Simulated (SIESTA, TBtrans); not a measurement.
# Transport through 9 atomic layers of GaP(001), P-terminated, between Fe(100) leads (relaxed at zero bias, lead layers held), part 2 of 3

A study of how the conductance of 9 atomic layers of GaP(001), P-terminated, between Fe(100) leads (relaxed at zero bias, lead layers held) changes with the level of theory. The current runs along the third cell vector; the first and last atoms are layers of the leads.

SIESTA 5.4.2 and TBtrans 5.4.2; PBE, numerical atomic orbitals (DZP), PseudoDojo norm-conserving files converted to PSML; other levels are named step by step (the session's first sound run).

So far. Step 2 (Relaxing the channel): The path lists 10 of the run's 12 geometries, picked evenly, with step numbers rebuilt afterwards that can be off by one. From the first geometry to the last the energy changes by -0.901 eV. Step 3 (One principal layer of the lead): SIESTA lists orbital radii in bohr. The longest on the lead's atoms, 6.58 bohr, is 3.48 Å, so two such orbitals overlap up to 6.96 Å; the nearest atoms of layers two apart are 10.11 Å apart.

## Step 4: Self-consistent junction, 0 V, case PBE, DZP, periodic

This step: PBE, numerical atomic orbitals (DZP), PseudoDojo norm-conserving files converted to PSML; periodic run of the junction (SIESTA 5.4.2).

System of this step: 9 atomic layers of GaP(001), P-terminated, between Fe(100) leads as built, then relaxed. The cell holds 43 atoms: 34 Fe, 5 P and 4 Ga. Its edges and angles: a = 4.002 Å, b = 4.002 Å, c = 36.286 Å, α = 90.0°, β = 90.0°, γ = 90.0°. Regions: left electrode layer, 12 atoms (12 Fe); scattering region, 19 atoms (10 Fe, 5 P and 4 Ga); right electrode layer, 12 atoms (12 Fe). The structure's axis is c.

The junction runs as a periodic cell, and its Hamiltonian is saved for the transmission.

DEV.fdf reads:

```
SystemLabel DEV
NumberOfAtoms 43
NumberOfSpecies 3
%block ChemicalSpeciesLabel
  1 26 Fe
  2 15 P
  3 31 Ga
%endblock ChemicalSpeciesLabel
LatticeConstant 1.0 Ang
%block LatticeVectors
  4.002224 0.000000 0.000000
  0.000000 4.002224 0.000000
  0.000000 0.000000 36.285825
%endblock LatticeVectors
AtomicCoordinatesFormat Ang
%block AtomicCoordinatesAndAtomicSpecies
  0.000000 0.000000 0.707500 1
  2.001112 2.001112 0.707500 1
  2.001112 0.000000 2.122500 1
  0.000000 2.001112 2.122500 1
  0.000000 0.000000 3.537500 1
  2.001112 2.001112 3.537500 1
  2.001112 0.000000 4.952500 1
  0.000000 2.001112 4.952500 1
  0.000000 0.000000 6.367500 1
  2.001112 2.001112 6.367500 1
  2.001112 0.000000 7.782500 1
  0.000000 2.001112 7.782500 1
  0.000000 0.000000 9.220652 1
  2.001112 2.001112 9.237199 1
  2.001112 -0.000000 10.692302 1
  0.000001 2.001112 10.639010 1
  -0.000000 -0.000000 11.740003 2
  2.001111 0.000001 13.356252 3
  2.001112 2.001112 14.705772 2
  0.000000 2.001113 16.080669 3
  0.000000 0.000000 17.435319 2
  2.001112 0.000000 18.790457 3
  2.001112 2.001112 20.166224 2
  0.000000 2.001112 21.518664 3
  -0.000000 -0.000000 23.137205 2
  2.001112 0.000000 24.223553 1
  -0.000000 2.001112 24.180898 1
  0.000001 0.000000 25.653073 1
  2.001112 2.001112 25.623826 1
  2.001112 0.000000 27.061816 1
  0.000000 2.001113 27.076343 1
  0.000000 0.000000 28.503325 1
  2.001112 2.001112 28.503325 1
  2.001112 0.000000 29.918325 1
  0.000000 2.001112 29.918325 1
  0.000000 0.000000 31.333325 1
  2.001112 2.001112 31.333325 1
  2.001112 0.000000 32.748325 1
  0.000000 2.001112 32.748325 1
  0.000000 0.000000 34.163325 1
  2.001112 2.001112 34.163325 1
  2.001112 0.000000 35.578325 1
  0.000000 2.001112 35.578325 1
%endblock AtomicCoordinatesAndAtomicSpecies
%block DM.InitSpin
  1 2.50
  2 2.50
  3 2.50
  4 2.50
  5 2.50
  6 2.50
  7 2.50
  8 2.50
  9 2.50
  10 2.50
  11 2.50
  12 2.50
  13 2.50
  14 2.50
  15 2.50
  16 2.50
  26 2.50
  27 2.50
  28 2.50
  29 2.50
  30 2.50
  31 2.50
  32 2.50
  33 2.50
  34 2.50
  35 2.50
  36 2.50
  37 2.50
  38 2.50
  39 2.50
  40 2.50
  41 2.50
  42 2.50
  43 2.50
%endblock DM.InitSpin
XC.Functional GGA
XC.Authors PBE
PAO.BasisSize DZP
PAO.EnergyShift 0.01 Ry
PAO.SplitNorm 0.15
Mesh.Cutoff 300 Ry
ElectronicTemperature 300 K
Spin polarized
MaxSCFIterations 200
SCF.MustConverge true
SCF.DM.Tolerance 0.0001
SCF.H.Tolerance 0.001 eV
SCF.Mixer.Method Pulay
SCF.Mixer.Weight 0.05
SCF.Mixer.History 10
WriteMullikenPop 1
%block kgrid.MonkhorstPack
  6 0 0 0.0
  0 6 0 0.0
  0 0 2 0.0
%endblock kgrid.MonkhorstPack
%block TS.Elecs
  Left
  Right
%endblock TS.Elecs
%block TS.Elec.Left
  HS ELEC.TSHS
  DM-init bulk
  chemical-potential Left
  semi-inf-direction -A3
  electrode-position 1
  bulk true
  Eta 0.0001 eV
  Out-of-core true
  tbt.Out-of-core false
%endblock TS.Elec.Left
%block TS.Elec.Right
  HS ELEC.TSHS
  DM-init bulk
  chemical-potential Right
  semi-inf-direction +A3
  electrode-position end -1
  bulk true
  Eta 0.0001 eV
  Out-of-core true
  tbt.Out-of-core false
%endblock TS.Elec.Right
%block TS.ChemPots
  Left
  Right
%endblock TS.ChemPots
%block TS.ChemPot.Left
  mu V/2
  contour.eq
    begin
      C-Left
      T-Left
    end
%endblock TS.ChemPot.Left
%block TS.Contour.C-Left
  part circle
  from -110.0 eV + V/2 to -10 kT + V/2
  points 40
  method g-legendre
%endblock TS.Contour.C-Left
%block TS.Contour.T-Left
  part tail
  from prev to inf
  points 10
  method g-fermi
%endblock TS.Contour.T-Left
%block TS.ChemPot.Right
  mu -V/2
  contour.eq
    begin
      C-Right
      T-Right
    end
%endblock TS.ChemPot.Right
%block TS.Contour.C-Right
  part circle
  from -110.0 eV - V/2 to -10 kT - V/2
  points 40
  method g-legendre
%endblock TS.Contour.C-Right
%block TS.Contour.T-Right
  part tail
  from prev to inf
  points 10
  method g-fermi
%endblock TS.Contour.T-Right
TS.Elecs.Neglect.Principal true
TS.Contours.Eq.Pole 2.5 eV
%block TS.Contours.nEq
  neq
%endblock TS.Contours.nEq
%block TS.Contour.nEq.neq
  part line
  from -|V|/2 - 5 kT to |V|/2 + 5 kT
  delta 0.02 eV
  method mid-rule
%endblock TS.Contour.nEq.neq
Diag.ParallelOverK true
SaveElectrostaticPotential true
DM.UseSaveDM true
SolutionMethod diagon
TS.HS.Save true
```

Launch:

```
> OMP_NUM_THREADS=1 mpirun -n 4 siesta DEV.fdf > periodic.scf0.out
```

Output:

```text
[set-up: chosen lines alone; mixer, timer, moment and ruler lines and repeats of a warning are left out throughout]
                           *  WELCOME TO SIESTA  *
reinit: Reading from file DEV.fdf
reinit: System Label: DEV
Semicore shell(s) with  8 electrons included in the valence for Fe
Semicore shell(s) with 10 electrons included in the valence for Ga
# WARNING: This information might be incomplete!
siesta: System type = bulk
initatomlists: Number of atoms, orbitals, and projectors:     43   783   774
redata: Spin configuration                          = collinear
redata: Mesh Cutoff                                 =   300.0000 Ry
redata: Max. number of SCF Iter                     =      200
Total number of electrons:   621.000000
siesta: k-grid: Number of k-points = 46
Attempting to read DM from file... Failed...
InitMesh: MESH = 48 x 48 x 384 = 884736
InitMesh: Mesh cutoff (required, used) =   300.000   309.521 Ry
[...]
iscf     Eharris(eV)        E_KS(eV)     FreeEng(eV)     dDmax    Ef(eV) dHmax(eV)
   scf:    1  -124359.014557  -124956.506137  -124956.581838  0.717751 -2.312779 69.537457
   scf:    2   -76775.997244  -109690.480286  -109690.606511  0.731836 -3.516130855.269223
   scf:    3  -115558.246685  -124183.487279  -124183.576000  0.745306 -2.886278235.851167
   scf:    4  -125158.891620  -125031.508801  -125031.579493  0.263042 -2.975746 58.078344
   scf:    5  -125035.213280  -125083.101352  -125083.169653  0.085864 -3.114590 56.230600
   scf:    6  -125124.919100  -125128.761687  -125128.829520  0.033562 -3.140508 23.751323
   scf:    7  -125099.917766  -125143.410394  -125143.498004  0.131354 -3.633763 33.138509
   scf:    8  -125112.080157  -125140.419155  -125140.508495  0.087230 -3.837587 40.093766
   scf:    9  -125194.971611  -125176.068757  -125176.157326  0.075277 -4.182717 20.797553
   scf:   10  -125186.976764  -125189.989681  -125190.079274  0.040634 -4.306077  4.607409
   scf:   11  -125190.100210  -125190.309969  -125190.401422  0.017730 -4.322207  5.445901
   scf:   12  -125190.448816  -125190.992373  -125191.084972  0.013813 -4.321124  2.263707
[... 42 further cycles ...]
   scf:   55  -125191.498220  -125191.497807  -125191.584743  0.001537 -4.383433  0.011958
   scf:   56  -125191.497816  -125191.497811  -125191.584752  0.000148 -4.383476  0.005088
   scf:   57  -125191.497835  -125191.497823  -125191.584753  0.000093 -4.383507  0.002289
   scf:   58  -125191.497833  -125191.497828  -125191.584753  0.000023 -4.383512  0.001702
   scf:   59  -125191.497840  -125191.497834  -125191.584754  0.000023 -4.383521  0.001935
   scf:   60  -125191.497868  -125191.497851  -125191.584755  0.000076 -4.383534  0.001470
   scf:   61  -125191.497891  -125191.497871  -125191.584756  0.000083 -4.383549  0.001671
   scf:   62  -125191.497876  -125191.497873  -125191.584757  0.000017 -4.383550  0.001777
   scf:   63  -125191.497888  -125191.497881  -125191.584757  0.000030 -4.383554  0.001321
   scf:   64  -125191.497928  -125191.497904  -125191.584759  0.000091 -4.383585  0.001523
   scf:   65  -125191.498000  -125191.497951  -125191.584760  0.000210 -4.383635  0.001026
   scf:   66  -125191.497990  -125191.497971  -125191.584761  0.000067 -4.383665  0.000643
SCF Convergence by DM+H criterion
max |DM_out - DM_in|         :     0.0000672038
max |H_out - H_in|      (eV) :     0.0006432490
SCF cycle converged after 66 iterations
[...]
siesta: E_KS(eV) =          -125191.4980
[...]
Max    0.339679    constrained
[...]
[... cut ...]
[...]
siesta: Final energy (eV):
siesta:  Band Struct. =  -20808.444159
siesta:       Kinetic =   60495.078351
siesta:       Hartree =  323032.641667
siesta:         Edftu =       0.000000
siesta:       Eso     =       0.000000
siesta:    Ext. field =       0.000000
siesta:         Exch. =  -17975.171626
siesta:         Corr. =   -1042.445671
siesta:     Bulk bias =       0.000000
siesta:   Exch.-corr. =  -19017.617297
siesta:  Ion-electron = -709071.907424
siesta:       Ion-ion =  219370.306733
siesta:       Ekinion =       0.000000
siesta: D3 dispersion =       0.000000
siesta:         Total = -125191.497971
siesta:         Fermi =      -4.383665
[...]
WARNING: BASIS_ENTHALPY and BASIS_HARRIS_ENTHALPY files are deprecated. They will be removed in future releases.
[...]
Job completed
Job completed
```

It took 41 min on 4 MPI ranks of Arm Neoverse V2, shared host; peak memory 1.9 GiB.

Numbers from this step:

| Quantity | Value |
| --- | --- |
| free energy | -125191.5848 eV |
| Fermi energy | -4.384 eV |
| orbitals | 783 |

Mulliken moment by element, in μB:

| element | atoms | mean | spread (r.m.s.) | least | largest |
| --- | --- | --- | --- | --- | --- |
| Fe | 34 | 2.23 | 0.11 | 1.85 | 2.39 |
| P | 5 | -0.05 | 0.05 | -0.12 | -0.01 |
| Ga | 4 | -0.03 | 0.02 | -0.05 | -0.01 |

The atoms farthest from the mean of their element:

| atom | x, y, z (Å) | Mulliken moment (μB) |
| --- | --- | --- |
| Fe27 | 0.00, 2.00, 24.18 | 1.85 |
| Fe15 | 2.00, 0.00, 10.69 | 1.87 |
| Fe13 | 0.00, 0.00, 9.22 | 2.39 |
| Fe28 | 0.00, 0.00, 25.65 | 2.38 |
| Fe30 | 2.00, 0.00, 27.06 | 2.37 |
| Fe14 | 2.00, 2.00, 9.24 | 2.37 |
| Fe12 | 0.00, 2.00, 7.78 | 2.36 |
| Fe29 | 2.00, 2.00, 25.62 | 2.35 |

This run is periodic; the leads' self-energies come in only at the next step. The largest force on an atom between the electrode layers is 0.34 eV/Å.

## Step 5: Transmission at zero bias, case PBE, DZP, periodic

This step: PBE, numerical atomic orbitals (DZP), PseudoDojo norm-conserving files converted to PSML; Hamiltonian of the periodic cell between leads' self-energies (TBtrans 5.4.2).

With the Hamiltonian fixed, the transmission follows on an energy grid along the real axis; no further self-consistency is needed.

TBT.fdf reads:

```
TS.Voltage 0 eV
TBT.HS DEV.TSHS
%block TBT.k
  12 0 0 0.0
  0 12 0 0.0
  0 0 1 0.0
%endblock TBT.k
%block TBT.Contour.line
  from -1.02 eV to 1.02 eV
  delta 0.04 eV
  method mid-rule
%endblock TBT.Contour.line
TBT.T.Bulk true
TBT.DOS.Gf true
TBT.T.Eig 0
TBT.Elecs.Eta 0.0001 eV
%include DEV.fdf
```

Launch:

```
> OMP_NUM_THREADS=1 mpirun -n 4 tbtrans TBT.fdf > periodic.tbt0.out
```

Output:

```text
[set-up: chosen lines alone; mixer, timer, moment and ruler lines and repeats of a warning are left out throughout]
                           *  WELCOME TO TBtrans  *
reinit: Reading from file TBT.fdf
reinit: System Label: DEV
tbt: Number of transport k-points = 74
tbt: Electronic temperature (reference)             =  300.0000 K
tbt: No applied bias
tbt:           >> Electrodes <<
tbt: >> Left
tbt:   Chemical shift                               =    0.000000 eV
tbt:   Electronic temperature                       =  300.000000 K
tbt:   Electrode self-energy imaginary Eta          =  0.1000E-03 eV
tbt: >> Right
tbt:   Chemical shift                               =    0.000000 eV
tbt:   Electronic temperature                       =  300.000000 K
tbt:   Electrode self-energy imaginary Eta          =  0.1000E-03 eV
ts:              >> TBtrans contour <<
 Left principal cell is perfect!
 Right principal cell is perfect!
Region (19): [A]-device
  [ 13 -- 31 ]
  [ 1 -- 12 ]
  [ 13 -- 18 ]
  [ 32 -- 43 ]
  [ 24 -- 31 ]
Region (3): [TRI] device region
tbt: [memory] sum of electrode and sparse: 21.934 MB
tbt: Estimated file size of DEV.TBT_UP.nc: 11.326 MB
[...]
Currents (ensure entire Fermi function window):
Left -> Right, V [V] / I [A]:  0.00000     V /  0.00000     A
Left -> Right, V [V] / P [W]:  0.00000     V /  0.00000     W
[...]
tbt: Estimated file size of DEV.TBT_DN.nc: 11.326 MB
[...]
Currents (ensure entire Fermi function window):
Left -> Right, V [V] / I [A]:  0.00000     V /  0.00000     A
Left -> Right, V [V] / P [W]:  0.00000     V /  0.00000     W
```

The job ended after 31 min (4 MPI ranks; peak memory 0.35 GiB).

Numbers from this step:

```
transmission of spin up   : 0.05334
transmission of spin down : 0.04083
open channels, spin up    : 4.037
open channels, spin down  : 1.735
conductance               : 0.05639 G₀
conductance per area      : 2.73e13 S/m²
```

Each spin. Table of transmission by energy, zero at the Fermi level:

| energy (eV) | up | down |
| --- | --- | --- |
| -1.000 | 0.0243 | 0.0248 |
| -0.920 | 0.0367 | 0.0201 |
| -0.880 | 0.0343 | 0.0338 |
| -0.800 | 0.0276 | 0.0336 |
| -0.720 | 0.0275 | 0.0431 |
| -0.640 | 0.0238 | 0.0331 |
| -0.600 | 0.0226 | 0.0354 |
| -0.520 | 0.0227 | 0.0378 |
| -0.440 | 0.0271 | 0.0380 |
| -0.360 | 0.0267 | 0.0365 |
| -0.320 | 0.0318 | 0.0325 |
| -0.240 | 0.0423 | 0.0321 |
| -0.160 | 0.0498 | 0.111 |
| -0.120 | 0.0504 | 0.128 |
| -0.040 | 0.0482 | 0.0510 |
| 0.000 | 0.0533 | 0.0408 |
| 0.040 | 0.0673 | 0.0502 |
| 0.120 | 0.0730 | 0.0670 |
| 0.160 | 0.0677 | 0.0546 |
| 0.240 | 0.119 | 0.0424 |
| 0.320 | 0.160 | 0.0558 |
| 0.360 | 0.0823 | 0.0613 |
| 0.440 | 0.0835 | 0.0183 |
| 0.520 | 0.0895 | 0.0150 |
| 0.600 | 0.111 | 0.0151 |
| 0.640 | 0.124 | 0.0218 |
| 0.720 | 0.154 | 0.0506 |
| 0.800 | 0.169 | 0.0752 |
| 0.880 | 0.198 | 0.0821 |
| 0.920 | 0.211 | 0.0696 |
| 1.000 | 0.210 | 0.0568 |

At the mean Fermi level; k in fractions of b1, b2. Transmission by k, spin up, the first 40 of 74 rows:

| k1 | k2 | weight | t |
| --- | --- | --- | --- |
| -0.4167 | 0 | 0.01389 | 0.04581 |
| -0.3333 | 0 | 0.01389 | 0.02338 |
| -0.25 | 0 | 0.01389 | 0.1169 |
| -0.1667 | 0 | 0.01389 | 0.07477 |
| -0.08333 | 0 | 0.01389 | 0.4326 |
| 0 | 0 | 0.006944 | 0.9903 |
| 0.5 | 0 | 0.006944 | 0.03351 |
| -0.4167 | 0.08333 | 0.01389 | 0.02769 |
| -0.3333 | 0.08333 | 0.01389 | 0.06501 |
| -0.25 | 0.08333 | 0.01389 | 0.05372 |
| -0.1667 | 0.08333 | 0.01389 | 0.03447 |
| -0.08333 | 0.08333 | 0.01389 | 0.1365 |
| 0 | 0.08333 | 0.01389 | 0.4364 |
| 0.08333 | 0.08333 | 0.01389 | 0.1365 |
| 0.1667 | 0.08333 | 0.01389 | 0.03447 |
| 0.25 | 0.08333 | 0.01389 | 0.05372 |
| 0.3333 | 0.08333 | 0.01389 | 0.06501 |
| 0.4167 | 0.08333 | 0.01389 | 0.02769 |
| 0.5 | 0.08333 | 0.01389 | 0.01168 |
| -0.4167 | 0.1667 | 0.01389 | 0.002137 |
| -0.3333 | 0.1667 | 0.01389 | 0.01785 |
| -0.25 | 0.1667 | 0.01389 | 0.0314 |
| -0.1667 | 0.1667 | 0.01389 | 0.08042 |
| -0.08333 | 0.1667 | 0.01389 | 0.03569 |
| 0 | 0.1667 | 0.01389 | 0.07767 |
| 0.08333 | 0.1667 | 0.01389 | 0.03569 |
| 0.1667 | 0.1667 | 0.01389 | 0.08042 |
| 0.25 | 0.1667 | 0.01389 | 0.0314 |
| 0.3333 | 0.1667 | 0.01389 | 0.01785 |
| 0.4167 | 0.1667 | 0.01389 | 0.002137 |
| 0.5 | 0.1667 | 0.01389 | 2.03e-4 |
| -0.4167 | 0.25 | 0.01389 | 0.002449 |
| -0.3333 | 0.25 | 0.01389 | 0.02895 |
| -0.25 | 0.25 | 0.01389 | 0.1139 |
| -0.1667 | 0.25 | 0.01389 | 0.02775 |
| -0.08333 | 0.25 | 0.01389 | 0.05259 |
| 0 | 0.25 | 0.01389 | 0.1127 |
| 0.08333 | 0.25 | 0.01389 | 0.05259 |
| 0.1667 | 0.25 | 0.01389 | 0.02775 |
| 0.25 | 0.25 | 0.01389 | 0.1139 |

Mulliken DOS an atom, spin up over height of the atomic layer and energy from the Fermi level.

Ten even steps from '0' (0.01 states/eV) to '9' (3.07 states/eV), each cell a mean:
```
40000000000002
40000000000002
40000000000004
61000000000006
51000000000006
41000000000105
41000000000005
51000000000104
41000000000104
41000000000106
51000000000116
52000000000118
92000000000119
52000000000227
52000000000224
52000000000225
52000000000226
63000000000337
63000000000337
74000000000437
84000000000459
94000000000469
```
Columns: height of the atomic layer (Å) from 9.23 to 27.1 (not evenly spaced); rows upwards: energy from the Fermi level (eV) from -1 to 1.

At the mean Fermi level; k in fractions of b1, b2. Transmission by k, spin down, the first 40 of 74 rows:

| k1 | k2 | weight | t |
| --- | --- | --- | --- |
| -0.4167 | 0 | 0.01389 | 0.05462 |
| -0.3333 | 0 | 0.01389 | 0.01717 |
| -0.25 | 0 | 0.01389 | 0.4237 |
| -0.1667 | 0 | 0.01389 | 0.03926 |
| -0.08333 | 0 | 0.01389 | 0.08943 |
| 0 | 0 | 0.006944 | 0.02868 |
| 0.5 | 0 | 0.006944 | 0.0995 |
| -0.4167 | 0.08333 | 0.01389 | 0.009467 |
| -0.3333 | 0.08333 | 0.01389 | 0.01546 |
| -0.25 | 0.08333 | 0.01389 | 0.1507 |
| -0.1667 | 0.08333 | 0.01389 | 0.03468 |
| -0.08333 | 0.08333 | 0.01389 | 0.02914 |
| 0 | 0.08333 | 0.01389 | 0.07514 |
| 0.08333 | 0.08333 | 0.01389 | 0.02914 |
| 0.1667 | 0.08333 | 0.01389 | 0.03468 |
| 0.25 | 0.08333 | 0.01389 | 0.1507 |
| 0.3333 | 0.08333 | 0.01389 | 0.01546 |
| 0.4167 | 0.08333 | 0.01389 | 0.009467 |
| 0.5 | 0.08333 | 0.01389 | 0.04715 |
| -0.4167 | 0.1667 | 0.01389 | 2.51e-4 |
| -0.3333 | 0.1667 | 0.01389 | 0.003684 |
| -0.25 | 0.1667 | 0.01389 | 8.33e-4 |
| -0.1667 | 0.1667 | 0.01389 | 0.1168 |
| -0.08333 | 0.1667 | 0.01389 | 0.04061 |
| 0 | 0.1667 | 0.01389 | 0.03759 |
| 0.08333 | 0.1667 | 0.01389 | 0.04061 |
| 0.1667 | 0.1667 | 0.01389 | 0.1168 |
| 0.25 | 0.1667 | 0.01389 | 8.33e-4 |
| 0.3333 | 0.1667 | 0.01389 | 0.003684 |
| 0.4167 | 0.1667 | 0.01389 | 2.51e-4 |
| 0.5 | 0.1667 | 0.01389 | 0.03993 |
| -0.4167 | 0.25 | 0.01389 | 1.80e-5 |
| -0.3333 | 0.25 | 0.01389 | 2.28e-5 |
| -0.25 | 0.25 | 0.01389 | 8.45e-4 |
| -0.1667 | 0.25 | 0.01389 | 5.08e-4 |
| -0.08333 | 0.25 | 0.01389 | 0.1538 |
| 0 | 0.25 | 0.01389 | 0.4286 |
| 0.08333 | 0.25 | 0.01389 | 0.1538 |
| 0.1667 | 0.25 | 0.01389 | 5.08e-4 |
| 0.25 | 0.25 | 0.01389 | 8.45e-4 |

Mulliken DOS an atom, spin down over height of the atomic layer and energy from the Fermi level.

Ten even steps from '_' (0.0 states/eV) to '@' (6.4 states/eV), each cell a mean:
```
**..__________________..__::
....__________________..__..
..________________________--
..::________________________
____________________________
@@::________________________
..__________________________
____________________________
______________________..____
..__________________________
--________________________..
::::__________________::..::
::--__________________--....
....__________________..__::
..________________________::
::________________________::
--..__________________..__--
::..__________________....==
::..__________________....==
::..__________________....==
--..__________________....==
::..__________________....==
```
Columns: height of the atomic layer (Å) from 9.23 to 27.1 (not evenly spaced); rows upwards: energy from the Fermi level (eV) from -1 to 1.

Each spin. Open channels of the lead against energy, zero at the Fermi level:

| energy (eV) | up | down |
| --- | --- | --- |
| -1.000 | 5.36 | 4.30 |
| -0.960 | 5.45 | 4.46 |
| -0.880 | 5.33 | 5.26 |
| -0.840 | 5.25 | 5.15 |
| -0.800 | 5.14 | 5.37 |
| -0.720 | 4.79 | 5.26 |
| -0.680 | 4.73 | 5.29 |
| -0.640 | 4.62 | 4.96 |
| -0.560 | 4.70 | 4.62 |
| -0.520 | 4.62 | 4.15 |
| -0.440 | 4.48 | 4.02 |
| -0.400 | 4.62 | 3.68 |
| -0.360 | 4.62 | 3.49 |
| -0.280 | 4.37 | 2.77 |
| -0.240 | 4.23 | 2.40 |
| -0.200 | 4.18 | 2.15 |
| -0.120 | 4.20 | 1.93 |
| -0.080 | 4.48 | 1.85 |
| -0.040 | 4.15 | 1.73 |
| 0.000 | 4.04 | 1.73 |
| 0.040 | 3.92 | 1.73 |
| 0.080 | 3.73 | 1.68 |
| 0.120 | 3.10 | 1.73 |
| 0.200 | 2.66 | 1.57 |
| 0.240 | 2.46 | 1.57 |
| 0.280 | 2.27 | 1.54 |
| 0.360 | 2.01 | 1.57 |
| 0.400 | 1.98 | 1.73 |
| 0.440 | 1.98 | 1.79 |
| 0.520 | 2.08 | 1.91 |
| 0.560 | 2.13 | 1.97 |
| 0.640 | 2.13 | 2.00 |
| 0.680 | 2.13 | 2.14 |
| 0.720 | 2.19 | 2.19 |
| 0.800 | 2.19 | 2.52 |
| 0.840 | 2.21 | 2.80 |
| 0.880 | 2.27 | 3.16 |
| 0.960 | 2.27 | 3.41 |
| 1.000 | 2.27 | 3.75 |

Each spin; device region. Table of density of states by energy, zero at the Fermi level; read off at these points; values in states/eV:

| energy (eV) | up | down |
| --- | --- | --- |
| -1.000 | 21.6 | 15.2 |
| -0.920 | 24.6 | 17.3 |
| -0.800 | 16.0 | 16.2 |
| -0.760 | 17.9 | 15.5 |
| -0.720 | 15.8 | 14.5 |
| -0.600 | 14.0 | 14.7 |
| -0.520 | 13.1 | 13.7 |
| -0.440 | 13.6 | 11.0 |
| -0.320 | 11.9 | 9.30 |
| -0.240 | 12.2 | 8.98 |
| -0.160 | 16.9 | 15.4 |
| -0.040 | 11.8 | 19.0 |
| 0.000 | 11.1 | 8.86 |
| 0.040 | 10.8 | 10.0 |
| 0.160 | 9.94 | 5.01 |
| 0.240 | 8.20 | 4.43 |
| 0.320 | 11.0 | 4.13 |
| 0.440 | 8.02 | 5.34 |
| 0.520 | 11.0 | 7.19 |
| 0.600 | 9.92 | 5.81 |
| 0.680 | 11.3 | 7.60 |
| 0.720 | 9.71 | 13.2 |
| 0.800 | 7.25 | 7.13 |
| 0.920 | 6.25 | 10.7 |
| 1.000 | 7.05 | 24.7 |

The conductance is 0.0564 G0. That is a thermal mean; T at the Fermi level itself gives 0.0471 G0, and T(E) is not smooth near it. The layers next to the electrodes carry up to 3.1 times the density of states of their neighbours, as a mean over the energy window, which a clean join to the bulk electrodes would not give, so these densities of states aren't the junction's own. In two junctions of this kind that were run again with their own Hamiltonian in the electrode layers, the excess vanished and the conductance moved by 4 and 5 % (one of them with a smaller broadening too); single k-points can move more. By hand: With G0 = 2e²/h = 77.48 µS, G = 0.0564 × 77.48 µS = 4.37 µS, a resistance of 229 kΩ a cell. Per area that is a resistance of 0.0367 Ω µm².

(Continued in part 3 of 3.)

[Logs are printed without paths, hosts, clocks, repeated set-up lines and the standing remarks that a program may print on its own settings, such as how far it seeks lower states.]

[Hosts, paths, dates, database ids (printed as entryN), source tags and the programs' standing remarks are cut or masked in the printed files.]

[The hand estimate by Mott's formula is printed only where it lies within 25 % of the full integral.]
